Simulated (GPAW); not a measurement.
# O K-edge XANES of Ag2PdO2 (Immm), part 2 of 3

Aim: the dependence of the O K near-edge features of Ag2PdO2 (Immm) on volume.

GPAW 26.7.0; X-ray absorption from dipole matrix elements to empty bands, plane-wave PAW LDA.

So far. Step 2 (The field without a hole): The mesh shows no gap, so the system is treated as a metal and the core electron is put at the Fermi level (neutral cell).

**4. Spectrum with XCH, O atom 4**

The holes are 5.5 Å apart. In GPAW the data set carries the hole's charge, so charge=0 means a charged cell and charge=-1 a neutral one. The excited electron is kept in the cell, where it fills the lowest empty states and screens the hole. After the field has converged, empty bands are computed with the density fixed and the dipole matrix elements are summed.

The absorber has 2 Pd at 2.03 Å and 2 Ag at 2.28 Å (4-fold, site symmetry mm2).

Input file xas.py:

```python
import numpy as np
from ase import Atoms
from ase.parallel import parprint, paropen
from gpaw import GPAW, PW, FermiDirac, Mixer, MixerDif, setup_paths
from gpaw.test import gen
setup_paths.insert(0, '.')
gen('O', name='fch1s', xcname='LDA', corehole=(1, 0, 1), write_xml=True)
from gpaw.mpi import world
world.barrier()

atoms = Atoms('Ag4Pd2O4',
    cell=[[3.00803, -4.55523, 0],
     [3.00803, 4.55523, 0],
     [-1.504015, 2.277615, 4.94885]],
    scaled_positions=[[0.64242, 0, 0.28484],
     [0.14242, 0.5, 0.28484],
     [0.35758, 0, 0.71516],
     [0.85758, 0.5, 0.71516],
     [0, 0, 0],
     [0.5, 0.5, 0],
     [0.3873, 0.25, 0.2746],
     [0.8873, 0.75, 0.2746],
     [0.1127, 0.25, 0.7254],
     [0.6127, 0.75, 0.7254]],
    pbc=True)
atoms.calc = calc = GPAW(legacy_gpaw=True, mode=PW(500), xc='LDA', setups={6: 'fch1s'},
    kpts={'size': (4, 3, 4), 'gamma': True}, occupations=FermiDirac(0.1),
    charge=-1, mixer=Mixer(0.1, 5, 50), maxiter=150,
    convergence={'density': 0.0001}, txt='scf.txt')
energy = atoms.get_potential_energy() + calc.get_reference_energy()
ef = calc.get_fermi_level()
out = dict(energy=energy, fermi=ef, forces=atoms.get_forces().tolist())
parprint(f'all-electron energy {energy:.4f} eV, Fermi level {ef:.4f} eV')
ev = np.array([[calc.get_eigenvalues(k, s) for k in range(len(calc.get_ibz_k_points()))] for s in range(calc.get_number_of_spins())])
out['homo'], out['lumo'], out['counts'] = ev[ev < ef].max(), ev[ev > ef].min(), sorted(set((ev < ef).sum((0, 2)).tolist()))
out['filled'] = (ev[:, 0] < ef).sum(1).tolist()

from ase.units import Ha
from gpaw.xas import dipole_matrix_elements
nb = int(calc.get_number_of_electrons() / 2) + 94
top, nb = nb, nb + 8 + nb // 12
nscf = calc.fixed_density(kpts={'size': (5, 4, 5), 'gamma': True}, nbands=nb,
    convergence={'bands': top, 'eigenstates': 1e-5}, maxiter=60, txt='nscf.txt')
cell = atoms.cell.array
ops = [cell.T @ U.T @ np.linalg.inv(cell.T) for U in nscf.wfs.kd.symmetry.op_scc]
E = np.arange(-6, 34, 0.1)
fwhm = np.interp(E, [4, 25], [0.9, 3.5])
Y, X, zero, highest = 0, 0, 1e9, 1e9
for spin in range(nscf.get_number_of_spins()):
    wfs = nscf.wfs
    A = dipole_matrix_elements(wfs.setups[6])
    eps = np.zeros((wfs.kd.nibzkpts, nb))
    d = np.zeros((3, A.shape[1], wfs.kd.nibzkpts, nb), complex)
    for kpt in wfs.kpt_u:
        if kpt.s == spin and 6 in kpt.P_ani:
            eps[kpt.k] = kpt.eps_n * Ha
            d[:, :, kpt.k] = (kpt.weight * wfs.nspins / 2) ** 0.5 * np.inner(A, kpt.P_ani[6])
    world.sum(eps)
    world.sum(d)
    T = np.einsum('amkn,bmkn->abkn', d, d.conj()).real
    T = sum(np.einsum('ai,ijkn,bj->abkn', R, T, R) for R in ops) / len(ops)
    empty = eps > ef
    zero, highest = min(zero, eps[empty].min()), min(highest, eps[:, top - 1].min())
    lines = [(eps, T, empty)] if spin == 0 else lines + [(eps, T, empty)]
for eps, T, empty in lines:
    f = np.einsum('aakn->akn', T).reshape(3, -1)
    x = eps.ravel() - zero
    w = np.interp(x, E, fwhm) / 2.35482
    g = np.exp(-0.5 * ((E[:, None] - x) / w) ** 2) / (w * (2 * np.pi) ** 0.5)
    Y = Y + (f * empty.ravel()) @ g.T
    X = X + (f * ~empty.ravel()) @ g.T
out.update(E=E.round(2).tolist(), xas=Y.tolist(), xes=X.tolist(), zero=zero, valid=highest - zero, nk=len(eps), nb=nb)
for i in range(0, len(E), 10):
    parprint(f'{E[i]:7.2f}', *(f'{v:10.3e}' for v in Y[:, i]))
import json
with paropen('out.json', 'w') as f:
    json.dump(out, f)
```

On the command line:

```
$ OMP_NUM_THREADS=1 mpirun -n 2 gpaw python xas.py
```

Numbers of over 12 decimals in the logs are rounded to 6 here.

What it wrote:

```text
Input parameters:
  charge: -1
  convergence: {density: 0.0001}
  kpts: {gamma: True,
         size: (4, 3, 4)}
  maxiter: 150
  mixer: {backend: pulay,
          beta: 0.1,
          method: separate,
          nmaxold: 5,
          weight: 50}
  mode: {ecut: 500.0,
         name: pw}
  occupations: {fixmagmom: False,
                name: fermi-dirac,
                width: 0.1}
  setups: {6: fch1s}

Initialize ...

[... PAW data sets ...]

Reference energy: -859615.250757  # eV

Spin-paired calculation

[... convergence settings ...]
Symmetries present (total): 1
  [... symmetry matrices ...]

48 k-points: 4 x 3 x 4 Monkhorst-Pack grid + [1/8,0.000000,1/8]
26 k-points in the irreducible part of the Brillouin zone
       k-points in crystal coordinates                weights
   0:     0.00000000    0.00000000    0.00000000          1/48
   1:     0.00000000    0.00000000    0.25000000          2/48
   2:     0.00000000    0.00000000    0.50000000          1/48
   3:     0.00000000    0.33333333   -0.25000000          2/48
   4:     0.00000000    0.33333333    0.00000000          2/48
   5:     0.00000000    0.33333333    0.25000000          2/48
   6:     0.00000000    0.33333333    0.50000000          2/48
   7:     0.25000000   -0.33333333   -0.25000000          2/48
   8:     0.25000000   -0.33333333    0.00000000          2/48
   9:     0.25000000   -0.33333333    0.25000000          2/48
          ...
  25:     0.50000000    0.33333333    0.50000000          2/48

Wave functions: Plane wave expansion
  Cutoff energy: 500.000 eV
  Number of coefficients (min, max): 3428, 3461
  Pulay-stress correction: 0.000000 eV/Ang^3 (de/decut=0.000000)
  Using FFTW library
  Wavefunction extrapolation:
    Improved wavefunction reuse through dual PAW basis

Occupation numbers: Fermi-Dirac:
  width: 0.1000  # eV

Eigensolver
   Davidson(niter=2)

Densities:
  Coarse grid: 30*30*30 grid
  Fine grid: 60*60*60 grid
  Total Charge: 0.000000

Density mixing:
  Method: separate
  Backend: pulay
  Linear mixing parameter: 0.1
  old densities: 5
  Width of damping distribution: 1.1
  Damping of long wavelength oscillations: 50

[... Hamiltonian set-up ...]
Number of atoms: 10
Number of atomic orbitals: 88
Number of bands in calculation: 79
Number of valence electrons: 125
Bands to converge: occupied

... initialized

Initializing position-dependent things.

Density initialized from atomic densities
Creating initial wave functions:
  79 bands from LCAO basis set

          O      O
        Ag      Ag
             Ag

            O       O
        Pd Ag   Pd

Atomic positions and initial magnetic moments

Positions:
   0 Ag     1.504015   -2.277615    1.409630    ( 0.0000,  0.0000,  0.0000)
   1 Ag     1.504015    2.277615    1.409630    ( 0.0000,  0.0000,  0.0000)
   2 Ag    -0.000000    0.000000    3.539220    ( 0.0000,  0.0000,  0.0000)
   3 Ag     3.008030   -0.000000    3.539220    ( 0.0000,  0.0000,  0.0000)
   4 Pd     0.000000    0.000000    0.000000    ( 0.0000,  0.0000,  0.0000)
   5 Pd     3.008030    0.000000    0.000000    ( 0.0000,  0.0000,  0.0000)
   6 O      1.504015    0.000000    1.358954    ( 0.0000,  0.0000,  0.0000)
   7 O      4.512045    0.000000    1.358954    ( 0.0000,  0.0000,  0.0000)
   8 O     -0.000000    2.277615    3.589896    ( 0.0000,  0.0000,  0.0000)
   9 O      3.008030    2.277615    3.589896    ( 0.0000,  0.0000,  0.0000)

Unit cell:
           periodic     x           y           z      points  spacing
  1. axis:    yes    3.008030   -4.555230    0.000000    30     0.1492
  2. axis:    yes    3.008030    4.555230    0.000000    30     0.1673
  3. axis:    yes   -1.504015    2.277615    4.948850    30     0.1650

  Lengths:   5.458788   5.458788   5.651611
  Angles:   79.067535 118.877651 113.122727

Effective grid spacing dv^(1/3) = 0.1713

iter:   1   -86.713594
iter:   2   -74.222036   -0.92  -1.22
iter:   3   -68.373130   -1.01  -1.42
iter:   4   -67.043361   -1.53  -1.61
iter:   5   -66.865660   -2.80  -1.74
iter:   6   -66.611076   -2.59  -1.84
iter:   7   -66.582991   -3.25  -2.50
iter:   8   -66.579891c  -3.95  -2.72
iter:   9   -66.578649c  -4.56  -2.89
iter:  10   -66.577617c  -4.47  -3.00
iter:  11   -66.577541c  -5.31  -3.37
iter:  12   -66.577476c  -5.70  -3.55
iter:  13   -66.577444c  -5.94  -3.64
iter:  14   -66.577494c  -6.17  -3.83
iter:  15   -66.577484c  -6.92  -4.18c
iter:  16   -66.577466c  -6.84  -4.33c
iter:  17   -66.577465c  -7.70c -4.76c

Converged after 17 iterations.

Dipole moment: (-0.080927, -0.146590, -0.128251) |e|*Ang

Energy contributions relative to reference atoms: (reference = -859615.250757)

Kinetic:        +53.766804
Potential:      -66.536373
External:        +0.000000
XC:             -53.356236
Entropy (-ST):   -0.081573
Local:           -0.410873
SIC:             +0.000000
--------------------------
Free energy:    -66.618251
Extrapolated:   -66.577465

Showing only first 2 kpts
 Kpt  Band  Eigenvalues  Occupancy
  0    60      6.17417    1.99992
  0    61      6.44947    1.99880
  0    62      6.57478    1.99579
  0    63      7.85625    0.00258

  1    60      6.18470    1.99991
  1    61      6.58724    1.99523
  1    62      6.79647    1.96201
[...]
Fermi level: 7.19090

No gap
No difference between direct/indirect transitions

Forces in eV/Ang:
  0 Ag   -0.01504   -0.77618   -0.01244
  1 Ag    0.01507    0.77623   -0.01245
  2 Ag   -0.15384    0.06186    0.26502
  3 Ag    0.15377   -0.06194    0.26499
  4 Pd   -1.01262    0.00273   -1.01287
  5 Pd    1.01267   -0.00270   -1.01288
  6 O     0.00004   -0.00004    1.50127
  7 O     0.00001   -0.00001    0.23335
  8 O    -0.00001    0.00002   -0.16371
  9 O    -0.00001    0.00001   -0.05212
Scalar-relativistic atomic LDA calculation for O (Oxygen, Z=8)
Core hole in 1s state (1s occupation: 1.0)
300 radial gridpoints.
|------------------------------------------------|
|------------------------------------------------|
[... the atom generator's iteration count ...]

Energy contributions:
-------------------------
Kinetic:      +54.046737
XC:            -5.876031
Potential:   -102.458324
-------------------------
Total:        -54.287618

state      eigenvalue         ekin         rmax
-----------------------------------------------
1s^1.0 :   -21.731873    30.611423        0.127
2s^2.0 :    -1.594915     4.066245        0.801
2p^4.0 :    -1.067100     3.825706        0.682
-----------------------------------------------
(units: Bohr and Hartree)

Generating PAW setup
Kinetic energy of the core from tauc = 30.636371
Cutoffs:
rc(s)=1.300
rc(p)=1.130
rc(d)=1.170
rc(vbar)=1.300
rc(comp)=1.260
rc(nct)=1.300

Kinetic energy of the core states: 30.611423
Charge: 1.0
Core electrons: 1.0
Valence electrons: 6.0
Pseudo-core charge: 0.000198
Shape function alpha=6.299
Pseudo-electron charge 5.280306
state    eigenvalue         norm
--------------------------------
2s(2) :    -1.594915     1.065643
*s    :    -0.594915
2p(4) :    -1.067100     0.787205
*p    :    -0.067100
*d    :     0.000000
--------------------------------

Diagonalizing with gridspacing h=0.050

state   all-electron     PAW
-------------------------------
2s:      -1.594915    -1.596334
2p:      -1.067100    -1.073375
*d:                   -0.060686
*f:                   -0.013559
-------------------------------
all-electron energy -859681.8282 eV, Fermi level 7.1909 eV
[...]
31.00  5.154e-05  5.288e-05  4.136e-05
  32.00  5.523e-05  4.840e-05  4.324e-05
  33.00  5.844e-05  4.320e-05  4.678e-05
```

Elapsed: 6.8 min, on 2 MPI ranks of Arm Neoverse V2, shared host; peak memory 0.74 GiB; 14 min of CPU time.

The O K spectrum, O atom 4, excited-electron core hole (neutral cell) (energy from the lowest empty level; intensity scaled to a mean of 1 over the first 20 eV; polarised curves are means over the symmetry-equivalent atoms):

```csv
E (eV),isotropic,ε ∥ x,ε ∥ y,ε ∥ z
-2.0,0.00,0.00,0.00,0.00
-1.5,0.00,0.00,0.00,0.00
-1.0,0.01,0.01,0.00,0.01
-0.5,0.21,0.24,0.09,0.29
0.0,1.27,1.38,0.60,1.83
0.5,2.63,3.25,1.57,3.08
1.0,2.62,3.55,2.53,1.80
1.5,1.50,1.45,1.88,1.15
2.0,0.81,0.61,0.82,1.01
2.5,0.81,0.67,0.71,1.06
3.0,0.85,0.69,0.80,1.05
3.5,0.89,0.75,0.99,0.93
4.0,1.02,0.77,1.31,0.98
4.5,1.02,0.67,1.45,0.94
5.0,0.97,0.65,1.34,0.93
5.5,1.10,0.81,1.29,1.21
6.0,1.25,1.03,1.24,1.47
6.5,1.32,1.42,1.13,1.40
7.0,1.33,1.83,0.97,1.17
7.5,1.18,1.90,0.74,0.90
8.0,0.96,1.61,0.57,0.70
8.5,0.78,1.16,0.57,0.60
9.0,0.72,0.88,0.68,0.59
9.5,0.76,0.83,0.80,0.63
10.0,0.83,0.89,0.89,0.71
10.5,0.92,0.98,0.96,0.82
11.0,0.98,1.08,0.97,0.89
11.5,0.99,1.13,0.92,0.92
12.0,0.98,1.15,0.85,0.95
12.5,0.99,1.15,0.82,0.99
13.0,1.01,1.15,0.85,1.04
13.5,1.05,1.14,0.93,1.08
14.0,1.07,1.11,0.99,1.10
14.5,1.05,1.06,0.98,1.10
15.0,0.97,0.97,0.89,1.04
15.5,0.86,0.84,0.77,0.95
16.0,0.73,0.70,0.65,0.85
16.5,0.63,0.56,0.57,0.76
17.0,0.57,0.46,0.52,0.71
17.5,0.53,0.40,0.50,0.69
18.0,0.52,0.37,0.48,0.72
18.5,0.54,0.36,0.48,0.76
19.0,0.57,0.38,0.50,0.82
19.5,0.61,0.41,0.54,0.88
20.0,0.65,0.45,0.59,0.91
20.5,0.70,0.49,0.67,0.92
21.0,0.74,0.54,0.77,0.92
21.5,0.79,0.59,0.88,0.90
22.0,0.85,0.66,1.00,0.88
22.5,0.91,0.75,1.10,0.86
23.0,0.97,0.85,1.19,0.86
23.5,1.02,0.97,1.25,0.86
24.0,1.08,1.08,1.27,0.87
24.5,1.12,1.18,1.28,0.90
25.0,1.14,1.25,1.26,0.91
25.5,1.14,1.27,1.23,0.92
26.0,1.11,1.24,1.17,0.91
26.5,1.06,1.17,1.12,0.89
27.0,1.00,1.08,1.06,0.85
27.5,0.93,0.99,1.01,0.80
28.0,0.88,0.91,0.97,0.76
28.5,0.84,0.85,0.95,0.73
29.0,0.82,0.82,0.94,0.70
29.5,0.81,0.80,0.94,0.69
30.0,0.81,0.81,0.93,0.68
30.5,0.81,0.83,0.91,0.68
31.0,0.81,0.86,0.88,0.69
31.5,0.81,0.89,0.85,0.70
32.0,0.82,0.92,0.81,0.72
```

Main maxima below 24 eV (height): 0.7 eV (2.82), 4.2 eV (1.04), 6.8 eV (1.34) and 14.0 eV (1.07). A K edge sees empty p states; the first features are O p mixed into the empty d states of the Pd neighbours, and the broad ones above probably into the cations' higher empty bands.

The total-energy difference is 533.94 eV. One term is added: -8.83 eV, since the hole is spin-paired here and a spin-polarised one costs that much less in the free atom (computed apart). The photon energy is then 525.11 eV. The functional leaves an error in such absolute values: in the free atom LDA prices this hole 4.1 eV below PBE (computed apart), and PBE is itself good to a few eV.

**5. Reference energy of the supercell**

The cell and mesh change for the next run, so it gets a reference energy of its own.

The cell differs from the one that the last finished run ended in (a 5.459 → 5.347 Å, b 5.459 → 5.347 Å, c 5.652 → 5.536 Å).

Input file scf.py:

```python
import numpy as np
from ase import Atoms
from ase.parallel import parprint, paropen
from gpaw import GPAW, PW, FermiDirac, Mixer, MixerDif, setup_paths
from gpaw.test import gen
setup_paths.insert(0, '.')
gen('O', name='nch1s', xcname='LDA', corehole=(1, 0, 0), write_xml=True)
from gpaw.mpi import world
world.barrier()

atoms = Atoms('Ag4Pd2O4',
    cell=[[2.9466244, -4.46224003, 0],
     [2.9466244, 4.46224003, 0],
     [-1.4733122, 2.23112002, 4.84782471]],
    scaled_positions=[[0.64242, 0, 0.28484],
     [0.14242, 0.5, 0.28484],
     [0.35758, 0, 0.71516],
     [0.85758, 0.5, 0.71516],
     [0, 0, 0],
     [0.5, 0.5, 0],
     [0.3873, 0.25, 0.2746],
     [0.8873, 0.75, 0.2746],
     [0.1127, 0.25, 0.7254],
     [0.6127, 0.75, 0.7254]],
    pbc=True)
atoms.calc = calc = GPAW(legacy_gpaw=True, mode=PW(500), xc='LDA', setups={6: 'nch1s'},
    kpts={'size': (4, 4, 4), 'gamma': True}, occupations=FermiDirac(0.1),
    charge=0, mixer=Mixer(0.1, 5, 50), maxiter=150,
    convergence={'density': 0.0001}, txt='scf.txt')
energy = atoms.get_potential_energy() + calc.get_reference_energy()
ef = calc.get_fermi_level()
out = dict(energy=energy, fermi=ef, forces=atoms.get_forces().tolist())
parprint(f'all-electron energy {energy:.4f} eV, Fermi level {ef:.4f} eV')
ev = np.array([[calc.get_eigenvalues(k, s) for k in range(len(calc.get_ibz_k_points()))] for s in range(calc.get_number_of_spins())])
out['homo'], out['lumo'], out['counts'] = ev[ev < ef].max(), ev[ev > ef].min(), sorted(set((ev < ef).sum((0, 2)).tolist()))
out['filled'] = (ev[:, 0] < ef).sum(1).tolist()
import json
with paropen('out.json', 'w') as f:
    json.dump(out, f)
```

On the command line:

```
$ OMP_NUM_THREADS=1 mpirun -n 2 gpaw python scf.py
```

What it wrote:

```text
Input parameters:
  convergence: {density: 0.0001}
  kpts: {gamma: True,
         size: (4, 4, 4)}
  maxiter: 150
  mixer: {backend: pulay,
          beta: 0.1,
          method: separate,
          nmaxold: 5,
          weight: 50}
  mode: {ecut: 500.0,
         name: pw}
  occupations: {fixmagmom: False,
                name: fermi-dirac,
                width: 0.1}
  setups: {6: nch1s}

Initialize ...

[...]
2s(2) :    -0.872866     1.079797
*s    :     0.127134
2p(4) :    -0.337925     0.876472
*p    :     0.662075
*d    :     0.000000
--------------------------------

Diagonalizing with gridspacing h=0.050

state   all-electron     PAW
-------------------------------
2s:      -0.872866    -0.873954
2p:      -0.337925    -0.341740
*d:                    0.050276
*f:                    0.077289
-------------------------------
all-electron energy -860215.8787 eV, Fermi level 7.6943 eV
[key lines of the parts left out:]
Converged after 16 iterations.
Dipole moment: (0.000000, 0.000000, -0.000000) |e|*Ang
Free energy:    -49.978433
Fermi level: 7.69432
```

Run time: 1.9 min. Hardware: 2 MPI ranks; peak memory 0.36 GiB; 3.9 min of CPU time.

Reference energy: -860215.879 eV with the cores included.

**6. Spectrum with XCH, O atom 4**

Shorter bonds are expected to push antibonding states and scattering resonances up, and longer ones down; the cell is scaled to test that.

Changed against the first core-hole run: volume scale from 1 to 0.94; the field's mesh follows (4×3×4 to 4×4×4).

xas.py, as its differences from that of step 4:

```diff
@@ -11,5 +11,5 @@
 atoms = Atoms('Ag4Pd2O4',
-    cell=[[3.00803, -4.55523, 0],
-     [3.00803, 4.55523, 0],
-     [-1.504015, 2.277615, 4.94885]],
+    cell=[[2.9466244, -4.46224003, 0],
+     [2.9466244, 4.46224003, 0],
+     [-1.4733122, 2.23112002, 4.84782471]],
     scaled_positions=[[0.64242, 0, 0.28484],
@@ -26,3 +26,3 @@
 atoms.calc = calc = GPAW(legacy_gpaw=True, mode=PW(500), xc='LDA', setups={6: 'fch1s'},
-    kpts={'size': (4, 3, 4), 'gamma': True}, occupations=FermiDirac(0.1),
+    kpts={'size': (4, 4, 4), 'gamma': True}, occupations=FermiDirac(0.1),
     charge=-1, mixer=Mixer(0.1, 5, 50), maxiter=150,
@@ -39,3 +39,3 @@
 from gpaw.xas import dipole_matrix_elements
-nb = int(calc.get_number_of_electrons() / 2) + 94
+nb = int(calc.get_number_of_electrons() / 2) + 89
 top, nb = nb, nb + 8 + nb // 12
```

On the command line:

```
$ OMP_NUM_THREADS=1 mpirun -n 2 gpaw python xas.py
```

What it wrote:

```text
Input parameters:
  charge: -1
  convergence: {density: 0.0001}
  kpts: {gamma: True,
         size: (4, 4, 4)}
  maxiter: 150
  mixer: {backend: pulay,
          beta: 0.1,
          method: separate,
          nmaxold: 5,
          weight: 50}
  mode: {ecut: 500.0,
         name: pw}
  occupations: {fixmagmom: False,
                name: fermi-dirac,
                width: 0.1}
  setups: {6: fch1s}

Initialize ...

[...]
*p    :    -0.067100
*d    :     0.000000
--------------------------------

Diagonalizing with gridspacing h=0.050

state   all-electron     PAW
-------------------------------
2s:      -1.594915    -1.596334
2p:      -1.067100    -1.073375
*d:                   -0.060686
*f:                   -0.013559
-------------------------------
all-electron energy -859681.6216 eV, Fermi level 8.1994 eV
[...]
32.00  5.078e-05  5.166e-05  4.111e-05
  33.00  5.524e-05  4.806e-05  4.273e-05
[key lines of the parts left out:]
Converged after 17 iterations.
Dipole moment: (-0.081734, -0.143923, -0.119360) |e|*Ang
Free energy:    -66.412514
Fermi level: 8.19940
```

Run time: 6.4 min. Hardware: 2 MPI ranks; peak memory 0.73 GiB; 13 min of CPU time.

```csv
E (eV),first run,this run
-2.0,0.00,0.00
-1.0,0.01,0.01
0.0,1.27,1.20
1.0,2.62,2.76
2.0,0.81,0.80
3.0,0.85,0.87
4.0,1.02,1.00
5.0,0.97,0.95
6.0,1.25,1.16
7.0,1.33,1.31
8.0,0.96,1.04
9.0,0.72,0.72
10.0,0.83,0.76
11.0,0.98,0.92
12.0,0.98,0.97
13.0,1.01,0.97
14.0,1.07,1.03
15.0,0.97,1.02
16.0,0.73,0.84
17.0,0.57,0.64
18.0,0.52,0.54
19.0,0.57,0.54
20.0,0.65,0.60
21.0,0.74,0.68
22.0,0.85,0.76
23.0,0.97,0.86
24.0,1.08,0.97
25.0,1.14,1.08
26.0,1.11,1.14
27.0,1.00,1.08
28.0,0.88,0.96
29.0,0.82,0.85
30.0,0.81,0.79
31.0,0.81,0.78
32.0,0.82,0.79
```

The scaled spectrum changes by 6 % r.m.s. The highest intensity below 16 eV goes from 0.7 eV (2.82) to 0.8 eV (2.91).

The photon energy of the zero moves by +0.32 eV.

[end of part 2 of 3]

[Banner, clock and machine lines of the logs are left out without a mark of their own.]

[Logs are printed without paths, hosts, clocks, repeated set-up lines and the standing remarks that a program may print on its own settings, such as how far it seeks lower states.]

[Hosts, paths, dates, database ids (printed as entryN), source tags and the programs' standing remarks are cut or masked in the printed files.]

[Lists of maxima count a maximum above −3 eV only where it reaches 4 % of the highest in the window and stands out from its surroundings by 2 % of it (1.5 % where it reaches 55 %); shoulders and weaker maxima are passed over, and of the rest the first, up to two pre-edge ones and the few strongest are named.]
